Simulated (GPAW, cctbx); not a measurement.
## Reading charge transfer from structure factors

ScMnSb2, P-3m1 (no. 164), a = 4.0558 Å, b = 4.0558 Å, c = 6.4230 Å, α = 90.00°, β = 90.00°, γ = 120.00°.

```csv
atom,mult.,x,y,z
Sb1,2,2/3,1/3,0.7791
Mn1,1,0,0,0
Sc1,1,0,0,1/2
```

The cell comes from substitution in a known structure type and wasn't matched to any measured phase.

Absolute values of the static structure factors of the conventional cell from DFT (PBE, GPAW) against free spherical atoms, in electrons:

```csv
hkl,d (Å),free atoms,crystal
001,6.423,21.87,21.90
100,3.512,6.65,6.44
002,3.212,44.68,44.75
101,3.082,77.56,77.52
1 0 -1,3.082,69.92,70.15
102,2.370,46.06,45.98
1 0 -2,2.370,95.95,95.72
003,2.141,37.00,36.91
110,2.028,107.76,107.63
111,1.934,17.19,17.14
```

**Question.** Which way does charge move, and which reflections show it best?

Project each element's phase sum on the total phase. |F| rises if density moves to atoms that scatter in phase and falls if it moves to atoms that scatter against it; the rule is for low angles, since changes of shape take over beyond. Where all elements are in phase the terms compete, and the compactness of the donor's and the acceptor's density matters too.

| hkl | Sb in phase | Mn in phase | Sc in phase | change (e) | (%) |
| --- | --- | --- | --- | --- | --- |
| 001 | +0.4 | +1.0 | -1.0 | +0.03 | +0.2 |
| 100 | +1.0 | -1.0 | -1.0 | -0.20 | -3.1 |
| 002 | +1.9 | -1.0 | -1.0 | +0.07 | +0.2 |
| 101 | +1.9 | -1.0 | +1.0 | -0.05 | -0.1 |
| 1 0 -1 | +1.5 | +1.0 | -1.0 | +0.23 | +0.3 |
| 102 | +0.3 | +1.0 | +1.0 | -0.08 | -0.2 |
| 1 0 -2 | +1.6 | +1.0 | +1.0 | -0.23 | -0.2 |
| 003 | +1.0 | -1.0 | +1.0 | -0.09 | -0.3 |

Low-angle reflections that set elements apart and change by more than 0.05 e: 100, 002, 1 0 -1, 102 and 003 (001 and 101 hardly move and tell little). The signs fit a gain of density on Mn and a loss on Sc, apart from 100. The best witness is 1 0 -1, +0.3 %, where Mn enters with +1.0. The real-space density agrees: Voronoi charges Sb -0.01, Mn -0.10, Sc +0.11 e. The shortest bond, Sb–Mn, has Δρ = +0.06 e/Å³ at its midpoint. Limits: a ferromagnetic start is the only order tried, and the real ground state may be antiferromagnetic or insulating.

Run times and hardware (ScMnSb2), on shared hosts:

| program | run | level | atoms | k-mesh | cutoff | hardware | wall time |
| --- | --- | --- | --- | --- | --- | --- | --- |
| GPAW | relaxation | PBE, spin-polarised | 4 | 5×5×3 | 570 eV | 4 MPI ranks of AMD EPYC 9R14 (Zen 4) | 2.4 min |
| GPAW | SCF and density | PBE, spin-polarised | 4 | 7×7×4 | 450 eV | 4 MPI ranks of AMD EPYC 9R14 (Zen 4) | 21 s |
| cctbx | structure factors | – | – | – | – | 1 thread of AMD EPYC 9R14 (Zen 4) | 0.29 s |

Each time is that of one step. Some steps read the files of earlier runs, which need not all be listed here.

[Outputs are excerpts: Python notices, other lines and further rows are left out; steps that failed or that the build refused (PBEsol, TPSS) are not shown.]

[Logs are printed without paths, hosts, clocks, repeated set-up lines and the standing remarks that a program may print on its own settings, such as how far it seeks lower states.]
